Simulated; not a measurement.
## What other settings do to the phonons of (GaAs)1(ZnS)3 [001] superlattice, started as zinc blende

Which inputs matter for the phonons of (GaAs)1(ZnS)3 [001] superlattice, started as zinc blende, and which break the run?

Main program and level: unnamed code; DFT PBEsol, scalar-relativistic, plane waves, PAW.

The structure was built from a prototype and need not be the compound's stable phase.

## Step 1: Starting point

The structure is orthorhombic, space group Pmm2 (No. 25). The conventional cell has a = 3.869 Å, b = 3.883 Å, c = 10.745 Å, α = 90.00°, β = 90.00°, γ = 90.00°. Nearest to As lie 2 Ga at 2.36 Å and 2 Zn at 2.39 Å. Ga has 2 As at 2.36 Å and 2 S at 2.42 Å nearest. Nearest to S lie 4 Zn at 2.32 to 2.36 Å. Nearest to S lie 4 Zn at 2.32 to 2.35 Å. Nearest to S lie 2 Zn at 2.35 Å and 2 Ga at 2.42 Å. Nearest to Zn lie 2 S at 2.36 Å and 2 As at 2.39 Å. Farther neighbours and most contacts between anions are not listed.

## Step 2: Zone-centre response

The cell comes from relaxations at this level that are not shown. The zone centre is the only wavevector solved here; it holds the modes that light can see, as far as symmetry allows. No field response is asked.

The input, input.yaml:

```yaml
crystal:
  lattice:
    - [2.7357696653, 2.7357696653, 0.0]
    - [-2.7454189617, 2.7454189617, 0.0]
    - [0.0, 0.0, 10.7445663173]
  atoms:
    - { symbol: As, position: [0.5, 1.0, 0.1270448096] }
    - { symbol: Ga, position: [0.0, 0.0, 0.0007663727] }
    - { symbol: S, position: [0.0, 0.5, 0.3822142802] }
    - { symbol: S, position: [0.5, 1.0, 0.6247518243] }
    - { symbol: S, position: [0.0, 0.5, 0.8665108656] }
    - { symbol: Zn, position: [0.5, 0.5, 0.256430391] }
    - { symbol: Zn, position: [0.0, 0.0, 0.4999124177] }
    - { symbol: Zn, position: [0.5, 0.5, 0.7423690391] }
kpoints:
  mp_grid: { grid: [8, 8, 4] }
hamiltonian:
  xc: pbesol
scf:
  occupations: { method: fixed }
output:
  eigenvalues: true
phonons:
  method: dfpt
```

Started as:

```
$ dft run input.yaml --threads 8 --pin off --max-ram 14336MiB --backend cpu --events-out ev --progress --plain --runs-dir out
```

Numbers of over 12 decimals in the logs are rounded to 6 here.

Output:

```text
zone centre: on kpoints.mp_grid the ground state, and the responses unless they are solved on pairs of k-points, stand on 102 of the mesh's 256 k-points, reduced under 2 symmetry operations, with k and −k counted as one. Each operation leaves every solved displacement unchanged or reverses it
Engine: dft, x86_64-unknown-linux-gnu
Pseudopotentials: kind: paw
Pseudopotential: As, paw, valence charge 15, recommended cutoff 420 eV (normal), As.paw
Pseudopotential: Ga, paw, valence charge 13, recommended cutoff 420 eV (normal), Ga.paw
Pseudopotential: S, paw, valence charge 6, recommended cutoff 420 eV (normal), S.paw
Pseudopotential: Zn, paw, valence charge 12, recommended cutoff 420 eV (normal), Zn.paw
Functional definition: PBEsol
  exchange = pbesol_x
  correlation = pbesol_c
Crystal: 8 atoms, lattice volume = 161.401 Å³
Basis set: ecut = 420 eV, 3155 PW (Γ), exchange–correlation on 54×54×144 points (8 copies of the dense FFT grid, shifted against one another)
Bands: 50, of which v1, the nominal top of the filled ones, is band 41 counted from 1 (40 counted from 0)
Symmetry: 4 space group operations
k-points: 102 of 256 (irreducible under 2 space group operations, time reversal used)
Non-local potential: As, projectors of the file, l = 0: 2, l = 1: 2, l = 2: 3, l = 3: 1
Non-local potential: Ga, projectors of the file, l = 0: 2, l = 1: 2, l = 2: 3, l = 3: 1
Non-local potential: S, projectors of the file, l = 0: 2, l = 1: 2, l = 2: 2
Non-local potential: Zn, projectors of the file, l = 0: 2, l = 1: 2, l = 2: 3, l = 3: 1
PAW form: soft (Blöchl's): semilocal exchange-correlation on the pseudo side does not see the compensation charge
PAW frozen core: As, regenerated for the run's functional, and the local potential with it (the file was generated under x = pbe(κ = 0.804, μ = 0.219515), c = pbe(β = 0.066725))
PAW frozen core: Ga, regenerated for the run's functional, and the local potential with it (the file was generated under x = pbe(κ = 0.804, μ = 0.219515), c = pbe(β = 0.066725))
PAW frozen core: S, regenerated for the run's functional, and the local potential with it (the file was generated under x = pbe(κ = 0.804, μ = 0.219515), c = pbe(β = 0.066725))
PAW frozen core: Zn, regenerated for the run's functional, and the local potential with it (the file was generated under x = pbe(κ = 0.804, μ = 0.219515), c = pbe(β = 0.066725))
PAW one-centre angular grid: As, 590 points (default); XC on 64 Gauss nodes
PAW one-centre angular grid: Ga, 590 points (default); XC on 64 Gauss nodes
PAW one-centre angular grid: S, 110 points (default); XC on 64 Gauss nodes
PAW one-centre angular grid: Zn, 590 points (default); XC on 64 Gauss nodes
Initial density: superposition of atomic densities (neutral atoms: chi_scale 0, normalization atom), corrected by the library's trained network
Initial wavefunctions: pseudopotential atomic-orbital guess
Functional: x = pbesol(κ = 0.804, μ = 0.123457), c = pbesol(β = 0.046)
SCF iter   1: F=—  HF=-21058.695090 eV  |F-HF|=—  |Δ(HF+E_count)|=         —  Δρ=5.05e-3  dr2=5.66e-2  ethr=1.77e-3  ⟨swp⟩=4.8  Hψ=18051  notcnv=0  defer=592
preconditioner: auto → Resta (q_TF=auto, 2.437 Å⁻¹)  ε∞=5.6  [insulator: Δε(μ)=0.547 eV  Ē_g=11.546 eV  n_scr=48 (ndim 8)  ℏωp=24.8 eV  f_vac=0.034  ε∞_Penn≈5.6]
SCF iter   2: F=—  HF=-21058.678491 eV  |F-HF|=—  |Δ(HF+E_count)|=   1.66e-2  Δρ=1.85e-3  dr2=1.04e-2  ethr=6.91e-5  ⟨swp⟩=2.5  Hψ=9033  notcnv=0  defer=714
SCF iter   3: F=—  HF=-21058.676539 eV  |F-HF|=—  |Δ(HF+E_count)|=   1.95e-3  Δρ=1.41e-3  dr2=2.33e-3  ethr=1.27e-5  ⟨swp⟩=2.2  Hψ=8022  notcnv=0  defer=714
SCF iter   4: F=—  HF=-21058.675679 eV  |F-HF|=—  |Δ(HF+E_count)|=   8.60e-4  Δρ=4.13e-4  dr2=3.49e-4  ethr=2.84e-6  ⟨swp⟩=2.0  Hψ=7744  notcnv=0  defer=714
SCF iter   5: F=—  HF=-21058.675732 eV  |F-HF|=—  |Δ(HF+E_count)|=   5.32e-5  Δρ=1.11e-4  dr2=2.52e-5  ethr=4.26e-7  ⟨swp⟩=2.0  Hψ=8408  notcnv=0  defer=430
SCF iter   6: F=—  HF=-21058.675754 eV  |F-HF|=—  |Δ(HF+E_count)|=   2.20e-5  Δρ=1.12e-4  dr2=1.20e-5  ethr=3.08e-8  ⟨swp⟩=2.0  Hψ=8968  notcnv=0  defer=323
SCF iter   7: F=—  HF=-21058.675747 eV  |F-HF|=—  |Δ(HF+E_count)|=   6.52e-6  Δρ=2.56e-5  dr2=8.34e-7  ethr=1.46e-8  ⟨swp⟩=2.0  Hψ=8968  notcnv=0  defer=318
SCF iter   8: F=—  HF=-21058.675748 eV  |F-HF|=—  |Δ(HF+E_count)|=   6.75e-7  Δρ=1.61e-5  dr2=2.70e-7  ethr=1.02e-9  ⟨swp⟩=2.0  Hψ=8974  notcnv=0  defer=316
SCF iter   9: F=—  HF=-21058.675748 eV  |F-HF|=—  |Δ(HF+E_count)|=   1.91e-8  Δρ=4.50e-6  dr2=2.82e-8  ethr=3.29e-10  ⟨swp⟩=2.0  Hψ=8968  notcnv=0  defer=316
SCF iter  10: F=—  HF=-21058.675748 eV  |F-HF|=—  |Δ(HF+E_count)|=   4.42e-8  Δρ=1.85e-6  dr2=5.71e-9  ethr=3.44e-11  ⟨swp⟩=2.0  Hψ=8968  notcnv=0  defer=316
SCF iter  11: F=—  HF=-21058.675748 eV  |F-HF|=—  |Δ(HF+E_count)|=  2.84e-10  Δρ=6.38e-7  dr2=8.18e-10  ethr=6.96e-12  ⟨swp⟩=2.0  Hψ=8968  notcnv=0  defer=316
SCF iter  12: F=—  HF=-21058.675748 eV  |F-HF|=—  |Δ(HF+E_count)|=  3.64e-10  Δρ=4.13e-7  dr2=2.34e-10  ethr=1.00e-12  ⟨swp⟩=2.0  Hψ=8968  notcnv=0  defer=316
SCF iter  13: F=—  HF=-21058.675748 eV  |F-HF|=—  |Δ(HF+E_count)|=  1.09e-10  Δρ=2.55e-7  dr2=9.36e-11  ethr=1.00e-12  ⟨swp⟩=13.2  Hψ=31874  notcnv=0
SCF iter  14: F=-21058.675748 eV  HF=-21058.675748 eV  |F-HF|=3.64e-12  |Δ(HF+E_count)|=    0.00e0  Δρ=1.35e-7  dr2=2.68e-11  ethr=1.00e-12  ⟨swp⟩=5.5  Hψ=22366  notcnv=0
SCF 1 converged in 14 iterations: F = -21058.675748 eV  dr2 = 2.68e-11
  greatest PAW one-centre occupation: 0.999 electrons in one spin orbital (limit 2), on the As atom at site 0 (counted from 0), in its partial waves of l = 2
DFPT response loops at Γ: preconditioner auto → Resta (q_TF=auto, 2.437 Å⁻¹)  ε∞=11.3 (no band partly filled); β = 1.00, the filter's whole step (`scf.mixing.beta` (0.50) is not read by the response loops at its default; to damp them type it under 1.00, their step now; it binds the ground state too); Broyden in place of MSR1
SCF converged after 14 iterations
Free energy (F): -21058.675748 eV
Harris-Foulkes:  -21058.675748 eV  (|F-HF|=3.64e-12)
Internal energy: -21058.675748 eV  (E = F + TS)
E sigma→0 (E₀):  -21058.675748 eV
Fermi energy:    7.457758 eV
--- Per-component energies (eV) ---
  E_band       = -301.726165
  E_kinetic    = 934.448853
  E_local      = -10559.444191  (includes V_loc(G=0)·N_el)
  E_nonlocal   = 1688.860695
  E_hartree    = 4787.515034
  E_xc         = -843.280211
  E_vxc        = -557.947365  (∫ρ·V_xc dr)
  E_paw        = -10867.349640  (= ΣΔE_a)
  E_vpaw       = -1382.673236  (= ΣTr[D̂ρ^β])
  E_aug_tail   = -0.001190  (compensation charges beyond the density's cutoff)
  E_ewald      = -6203.832416
  E_core_change = 4.407319  (= ΣΔE_core)
  E_smearing   = -0.000000  (= −TS)
  E_closure    = 0.000000  (closes the sum)
  Σ components = -21058.675748   (vs F -21058.675748, Δ=0.00e0)
--- Band table (eV; the first three rows and the last of 102) ---
  k-point 0: bands = [... 37 lower, 5.3131, 6.4171, 6.6288, 7.2129, 7.9243, 9.0444, 9.4212, 10.0223, ... 5 higher]
  k-point 1: bands = [... 37 lower, 5.4949, 5.9587, 6.5429, 7.1629, 8.3214, 9.1008, 9.4228, 9.8714, ... 5 higher]
  k-point 2: bands = [... 37 lower, 5.4815, 5.6707, 6.4349, 7.1106, 8.6764, 9.1243, 9.5505, 9.8579, ... 5 higher]
  k-point 101: bands = [... 37 lower, 3.7589, 3.8017, 4.5737, 4.6948, 9.5988, 9.7810, 10.1518, 10.3365, ... 5 higher]
--- Phonons (Γ-DFPT): 16 representative perturbations + reference, on 102 of 256 k-points (Σ response iterations 55) ---
  k mesh reduced under 2 symmetry operations, with k and −k counted as one. Each operation leaves every solved displacement unchanged or reverses it
  ASR residual: 1.509e-4 → 0.000e0 eV/Å²; symmetrization residual: 4.253e-6 eV/Å²
  ASR residual per site (eV/Å²): 4.79e-5 5.77e-5 1.33e-4 3.28e-5 7.28e-5 1.50e-4 8.01e-5 1.51e-4
  Γ frequencies (cm⁻¹): 0.00 0.00 0.00 63.54 68.44 72.34 76.15 84.12 86.66 128.60 144.56 207.97 232.72 256.46 259.54 261.45 272.18 276.28 287.54 297.28 300.91 314.63 314.83 327.83
  non-analytic LO–TO correction: not included (Born effective charges unavailable; polar crystals: no LO–TO splitting at Γ)
```

Run time: 2.3 min. Hardware: 8 threads of Intel Xeon Platinum 8375C at 2.90GHz (Ice Lake), shared host; peak memory 3.2 GiB.

Numbers from this step:

| Quantity | Value |
| --- | --- |
| gap on the k-mesh | 0.4666 eV |
| volume per atom | 20.18 Å³ |
| sum-rule residual before enforcement | 1.51e-4 eV/Å² |
| point group | mm2 |
| highest optical mode at the zone centre (no LO-TO term) | 327.8 cm⁻¹ |
| lowest optical zone-centre mode | 63.54 cm⁻¹ |

Without the LO-TO term. Patterns of degenerate modes are one choice out of their space. The modes at Γ (shares of kinetic energy by element, %):

```
mode  frequency (cm⁻¹)  symmetry  As %  Ga %  S %  Zn %
   1               0.0  acoustic    17    16   22    45
   2               0.0  acoustic    17    16   22    45
   3               0.0  acoustic    17    16   22    45
   4              63.5        B2    30     8    9    53
   5              68.4        B1    27    30   10    34
   6              72.3        B2     0    57   17    26
   7              76.2        B1     2     1   19    78
   8              84.1        B1     4     4   15    78
   9              86.7        B2     1     3   20    77
  10             128.6        A1    24    14   12    50
  11             144.6        A1     0     9   23    68
  12             208.0        A1     3    13    1    83
  13             232.7        B2     5    16   69    10
  14             256.5        B1     0     0   72    28
  15             259.5        A1    50    28   13     9
  16             261.4        B2    46     1   11    42
  17             272.2        B1     5     3   73    20
  18             276.3        A1     4     1   72    24
  19             287.5        B1     2     1   81    17
  20             297.3        B2     0     0   73    27
  21             300.9        B1    44    45    9     1
  22             314.6        B2     0     0   80    20
  23             314.8        A1     0     1   86    13
  24             327.8        A1     2    18   72     8
```

Displacements in mode 4 (63.5 cm⁻¹), the largest set to 1:
```
As1 -0.85  0.85  0.00
Ga2  0.45 -0.45  0.00
S3   0.24 -0.24  0.00
S4   0.53 -0.53  0.00
S5   0.39 -0.39  0.00
Zn6 -1.00  1.00  0.00
Zn7  0.32 -0.32  0.00
Zn8  0.61 -0.61  0.00
```

Displacements in mode 16 (261.4 cm⁻¹), the largest set to 1:
```
As1  0.99 -0.99  0.00
Ga2  0.14 -0.14  0.00
S3  -0.17  0.17  0.00
S4  -0.17  0.17  0.00
S5  -0.70  0.70  0.00
Zn6 -1.00  1.00  0.00
Zn7  0.11 -0.11  0.00
Zn8  0.12 -0.12  0.00
```

Before it was imposed, the acoustic sum rule was missed by 1.5e-4 eV/Å². Small misses are needed for a sound result but don't prove that mesh and cutoff are converged. The lowest optical mode is real, 63.5 cm⁻¹.

(Part 1 of 2 ends here.)

[Logs are printed without paths, hosts, clocks, repeated set-up lines and the standing remarks that a program may print on its own settings, such as how far it seeks lower states.]

[Hosts, paths, dates, database ids (printed as entryN), source tags and the programs' standing remarks are cut or masked in the printed files.]
